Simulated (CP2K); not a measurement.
**Near-edge X-ray absorption of 3-acetylpyridine by TDDFT**

Aim: the absorption lines of gas-phase 3-acetylpyridine (O K edge), atom by atom, and how they depend on functional, basis and the core-level correction.

Main program and level: CP2K 2026.2; linear-response TDDFT with core-valence separation, all-electron GAPW.

This is a report of a sequence of runs, with most program output left out.

### Step 1. The starting structure

Bond lengths: C1–C2 1.506 Å, C2–O3 1.229 Å, C2–C4 1.485 Å, C4–C5 1.397 Å, C5–C6 1.395 Å, C6–C7 1.386 Å, C7–N8 1.349 Å, C4–C9 1.391 Å, N8–C9 1.357 Å, C1–H10 1.093 Å, C1–H11 1.093 Å, C1–H12 1.094 Å, C5–H13 1.085 Å, C6–H14 1.085 Å. Angles: C1–C2–O3 121.3°, C1–C2–C4 118.9°, O3–C2–C4 119.8°, C2–C1–H10 110.3°, C2–C1–H11 110.3°, C2–C1–H12 109.2°, H10–C1–H11 110.9°, H10–C1–H12 108.1°, H11–C1–H12 108.1°, C2–C4–C5 123.4°, C2–C4–C9 118.9°, C5–C4–C9 117.7°, C4–C5–C6 119.4°, C4–C5–H13 121.9°.

### Step 2. Relaxing the start structure

The start structure is a rough guess, built from the bonding pattern.

run.inp

```
&GLOBAL
  PROJECT mol
  RUN_TYPE GEO_OPT
  PRINT_LEVEL LOW
  PREFERRED_DIAG_LIBRARY SCALAPACK
&END GLOBAL
&MOTION
  &GEO_OPT
    OPTIMIZER BFGS
    MAX_ITER 60
    MAX_FORCE 6.0E-4
    MAX_DR 6.0E-3
    RMS_DR 3.0E-3
  &END GEO_OPT
&END MOTION
&FORCE_EVAL
  &DFT
    BASIS_SET_FILE_NAME BASIS_MOLOPT_UZH
    POTENTIAL_FILE_NAME POTENTIAL_UZH
    CHARGE 0
    &MGRID
      CUTOFF 320
      REL_CUTOFF 40
    &END MGRID
    &SCF
      EPS_SCF 1.0E-6
      MAX_SCF 60
    &END SCF
    &XC
      &XC_FUNCTIONAL PBE
      &END XC_FUNCTIONAL
    &END XC
  &END DFT
  &SUBSYS
    &CELL
      ABC 15 15 15
      PERIODIC XYZ
    &END CELL
    &TOPOLOGY
      &CENTER_COORDINATES
      &END CENTER_COORDINATES
    &END TOPOLOGY
    &COORD
      C    -2.445000    0.312800    0.599500
      C    -1.577200   -0.451100   -0.365600
      O    -2.064500   -1.213700   -1.196700
      C    -0.104600   -0.271800   -0.303000
      C     0.528100    0.574400    0.610200
      C     1.919000    0.680200    0.596200
      C     2.630000   -0.064400   -0.331300
      N     2.051000   -0.890900   -1.227100
      C     0.697000   -0.977000   -1.193900
      H    -2.321200    1.388600    0.450400
      H    -2.206000    0.031300    1.628300
      H    -3.494400    0.063100    0.414400
      H    -0.031700    1.156300    1.335400
      H     2.437900    1.329400    1.293500
      H     3.714400   -0.014500   -0.379900
      H     0.267300   -1.652600   -1.930400
    &END COORD
    &KIND C
      BASIS_SET TZV2P-MOLOPT-PBE-GTH-q4
      POTENTIAL GTH-PBE-q4
    &END KIND
    &KIND O
      BASIS_SET TZV2P-MOLOPT-PBE-GTH-q6
      POTENTIAL GTH-PBE-q6
    &END KIND
    &KIND N
      BASIS_SET TZV2P-MOLOPT-PBE-GTH-q5
      POTENTIAL GTH-PBE-q5
    &END KIND
    &KIND H
      BASIS_SET TZV2P-MOLOPT-PBE-GTH-q1
      POTENTIAL GTH-PBE-q1
    &END KIND
  &END SUBSYS
&END FORCE_EVAL
```

Launch:

```sh
$ OMP_NUM_THREADS=2 cp2k.psmp -i run.inp -o run.out
```

Run time: 7.9 min. Hardware: 2 threads of Arm Neoverse V2, shared host; peak memory 1.6 GiB; 12 min of CPU time.

The optimisation converged. Bond lengths (Å): C1–C2 1.517, C2–O3 1.231, C2–C4 1.500, C4–C5 1.402, C4–C9 1.408, C5–C6 1.394, C6–C7 1.397, C7–N8 1.347, N8–C9 1.342, C–H 1.089 to 1.100.

### Step 3. O K edge, PBEh(45%), aug-cc-pVDZ

One atom of each bonding pattern is excited: O3 (bonded to C).

run.inp

```
&GLOBAL
  PROJECT mol
  RUN_TYPE ENERGY
  PRINT_LEVEL LOW
  PREFERRED_DIAG_LIBRARY SCALAPACK
&END GLOBAL
&FORCE_EVAL
  &DFT
    BASIS_SET_FILE_NAME EMSL_BASIS_SETS
    POTENTIAL_FILE_NAME POTENTIAL
    AUTO_BASIS RI_XAS MEDIUM
    CHARGE 0
    &MGRID
      CUTOFF 300
      REL_CUTOFF 50
      NGRIDS 5
    &END MGRID
    &QS
      METHOD GAPW
    &END QS
    &POISSON
      PERIODIC NONE
      PSOLVER WAVELET
    &END POISSON
    &SCF
      SCF_GUESS ATOMIC
      EPS_SCF 1.0E-07
      MAX_SCF 60
    &END SCF
    &XC
      &XC_FUNCTIONAL
        &HYB_GGA_XC_PBEH
          _BETA 0.45
        &END HYB_GGA_XC_PBEH
      &END XC_FUNCTIONAL
      &HF
        FRACTION 0.45
        &MEMORY
          MAX_MEMORY 4800
        &END MEMORY
      &END HF
    &END XC
    &XAS_TDP
      &DONOR_STATES
        DEFINE_EXCITED BY_INDEX
        ATOM_LIST 3
        STATE_TYPES 1s
        N_SEARCH 9
        LOCALIZE
      &END DONOR_STATES
      TAMM_DANCOFF T
      N_EXCITED 30
      GRID O 150 200
      &KERNEL
        RI_REGION 3
        &XC_FUNCTIONAL
          &HYB_GGA_XC_PBEH
            _BETA 0.45
          &END HYB_GGA_XC_PBEH
        &END XC_FUNCTIONAL
        &EXACT_EXCHANGE
          FRACTION 0.45
        &END EXACT_EXCHANGE
      &END KERNEL
    &END XAS_TDP
    &LOCALIZE
    &END LOCALIZE
  &END DFT
  &SUBSYS
    &CELL
      ABC 16 16 16
      PERIODIC NONE
    &END CELL
    &TOPOLOGY
      &CENTER_COORDINATES
      &END CENTER_COORDINATES
    &END TOPOLOGY
    &COORD
      C    -2.450183    0.315117    0.610025
      C    -1.586549   -0.471859   -0.357911
      O    -2.094321   -1.253222   -1.162383
      C    -0.099826   -0.277820   -0.310885
      C     0.529999    0.571099    0.610168
      C     1.919173    0.679933    0.589667
      C     2.633243   -0.062454   -0.354710
      N     2.057000   -0.882564   -1.254881
      C     0.718836   -0.976367   -1.219326
      H    -2.298245    1.397047    0.485288
      H    -2.193813    0.070389    1.651558
      H    -3.500682    0.069853    0.429124
      H    -0.051818    1.136721    1.337145
      H     2.445129    1.325678    1.291819
      H     3.723410   -0.001013   -0.397513
      H     0.248648   -1.640538   -1.947183
    &END COORD
    &KIND C
      BASIS_SET aug-cc-pVDZ
      POTENTIAL ALL
    &END KIND
    &KIND O
      BASIS_SET aug-cc-pVDZ
      POTENTIAL ALL
    &END KIND
    &KIND N
      BASIS_SET aug-cc-pVDZ
      POTENTIAL ALL
    &END KIND
    &KIND H
      BASIS_SET aug-cc-pVDZ
      POTENTIAL ALL
    &END KIND
  &END SUBSYS
&END FORCE_EVAL
```

The job ended after 3.6 min (2 threads; peak memory 4.5 GiB).

270 basis functions. The leading line of an atom is its first one with 35 % of the strongest within 2.5 eV of its lowest line over the strength cut. The first lines with a strength over 0.0015, states within 0.01 eV together:

```
            atom  energy (eV)  states  strength, one atom
O3 (bonded to C)       526.15       1              0.0415
                       531.61       1              0.0031
                       534.29       1              0.0019
                       534.60       1              0.0021
                       534.83       1              0.0042
                       535.23       1              0.0019
                       535.38       1              0.0017
```

On this uncorrected scale the thresholds (GW2X ionisation energy less its shift, from the run below) lie at O3 533.0 eV; lines above them are discretised continuum.

Broadened with Gaussians of full width 0.5 eV, alike atoms added (oscillator strength per eV; rows of zeros left out):

```csv
E (eV),sum
525.50,0.001
525.75,0.013
526.00,0.060
526.25,0.070
526.50,0.021
526.75,0.002
531.25,0.002
531.50,0.005
531.75,0.005
532.00,0.003
532.25,0.004
532.50,0.003
532.75,0.002
533.00,0.001
533.25,0.002
533.50,0.004
533.75,0.004
534.00,0.003
534.25,0.006
534.50,0.011
534.75,0.014
535.00,0.013
535.25,0.010
535.50,0.006
535.75,0.004
```

### Step 4. GW2X correction, O K edge

Changed: GW2X switched on. The orbitals of the earlier run with this functional and basis are copied in, so most of the SCF is skipped.

run.inp: that of step 3 with these lines changed.

```diff
@@ -25,3 +25,3 @@
     &SCF
-      SCF_GUESS ATOMIC
+      SCF_GUESS RESTART
       EPS_SCF 1.0E-07
@@ -64,2 +64,4 @@
       &END KERNEL
+      &GW2X
+      &END GW2X
     &END XAS_TDP
```

Wall time 62 s (2 threads); peak memory 4.7 GiB.

The closing ENERGY line (-398.490 Ha) differs from the SCF total energy (-400.542 Ha); it is printed after the GW2X step and isn't used here.

Against PBEh(45%) in aug-cc-pVDZ, the leading line moves by +4.64 eV, to 530.79 eV.

| atom | GW2X shift (eV) | core ionisation energy (eV) | leading line (eV) | term value (eV) |
| --- | --- | --- | --- | --- |
| O3 | 4.63 | 537.63 | 530.79 | 6.84 |

### Step 5. Another functional, O K edge

Changed: functional from PBEh(45%) to PBEh(60%).

run.inp: that of step 3 with these lines changed.

```diff
@@ -32,3 +32,3 @@
         &HYB_GGA_XC_PBEH
-          _BETA 0.45
+          _BETA 0.60
         &END HYB_GGA_XC_PBEH
@@ -36,3 +36,3 @@
       &HF
-        FRACTION 0.45
+        FRACTION 0.6
         &MEMORY
@@ -57,3 +57,3 @@
           &HYB_GGA_XC_PBEH
-            _BETA 0.45
+            _BETA 0.60
           &END HYB_GGA_XC_PBEH
@@ -61,3 +61,3 @@
         &EXACT_EXCHANGE
-          FRACTION 0.45
+          FRACTION 0.6
         &END EXACT_EXCHANGE
```

Run time: 3.9 min. Hardware: 2 threads; peak memory 4.5 GiB.

Against PBEh(45%) in aug-cc-pVDZ, the leading line moves by +5.71 eV, to 531.86 eV; the strength of O3's goes from 0.0415 to 0.0474. The next line of O3 over the strength cut lies 7.00 eV higher, against 5.46.

### Step 6. Another basis, O K edge

Changed: basis from aug-cc-pVDZ to pc-2.

run.inp: that of step 3 with these lines changed.

```diff
@@ -96,3 +96,3 @@
     &KIND C
-      BASIS_SET aug-cc-pVDZ
+      BASIS_SET pc-2
       POTENTIAL ALL
@@ -100,3 +100,3 @@
     &KIND O
-      BASIS_SET aug-cc-pVDZ
+      BASIS_SET pc-2
       POTENTIAL ALL
@@ -104,3 +104,3 @@
     &KIND N
-      BASIS_SET aug-cc-pVDZ
+      BASIS_SET pc-2
       POTENTIAL ALL
@@ -108,3 +108,3 @@
     &KIND H
-      BASIS_SET aug-cc-pVDZ
+      BASIS_SET pc-2
       POTENTIAL ALL
```

Wall time 6.9 min (2 threads); peak memory 7.3 GiB; 11 min of CPU time.

Against PBEh(45%) in aug-cc-pVDZ, the leading line moves by -0.61 eV, to 525.54 eV; the strength of O3's goes from 0.0415 to 0.0436.

| atom | energy (eV) | states | strength, one atom |
| --- | --- | --- | --- |
| O3 (bonded to C) | 525.54 | 1 | 0.0436 |
|  | 531.01 | 1 | 0.0031 |
|  | 532.53 | 1 | 0.0026 |
|  | 532.56 | 1 | 0.0016 |

### Step 7. Scalar relativity, O K edge

Changed: relativity from none to ZORA.

run.inp: that of step 3 with these lines changed.

```diff
@@ -29,2 +29,7 @@
     &END SCF
+    &RELATIVISTIC
+      METHOD ZORA
+      ZORA_TYPE MP
+      TRANSFORMATION ATOM
+    &END RELATIVISTIC
     &XC
```

It took 3.6 min on 2 threads; peak memory 4.5 GiB; 5.7 min of CPU time.

Against PBEh(45%) in aug-cc-pVDZ, the leading line moves by +0.95 eV, to 527.10 eV.

### Step 8. The O K edge level by level

| level | exact exchange (%) | O3 (eV) |
| --- | --- | --- |
| PBEh(45%) | 45 | 526.15 |
| PBEh(60%) | 60 | 531.86 |
| PBEh(45%) + GW2X | 45 | 530.79 |

Leading lines.

### Step 9. Outcome

```
O 1s ionisation energy, PBEh(45%) + GW2X  : O3 537.63 eV
O K edge, leading lines, PBEh(45%) + GW2X : O3 530.79 eV
```

In words: ZORA raises the O K line by 0.95 eV in this basis. At the O K edge the leading line of O3 moves from 526.1 eV (PBEh(45%)) to 531.9 eV (PBEh(60%)); with GW2X it lies at 530.8 eV (PBEh(45%)). Lines are vertical, at one geometry, with no vibrational structure. GW2X ionisation energies and lines can be off by 1 to 2 eV either way, and a good line position may hide errors that cancel. These values hold no scalar relativity, about 0.4 eV for O 1s. Rydberg lines, and the discretised continuum above threshold, depend on the basis and the box.

[Logs are printed without paths, hosts, clocks, repeated set-up lines and the standing remarks that a program may print on its own settings, such as how far it seeks lower states.]

[Hosts, paths, dates, database ids (printed as entryN), source tags and the programs' standing remarks are cut or masked in the printed files.]
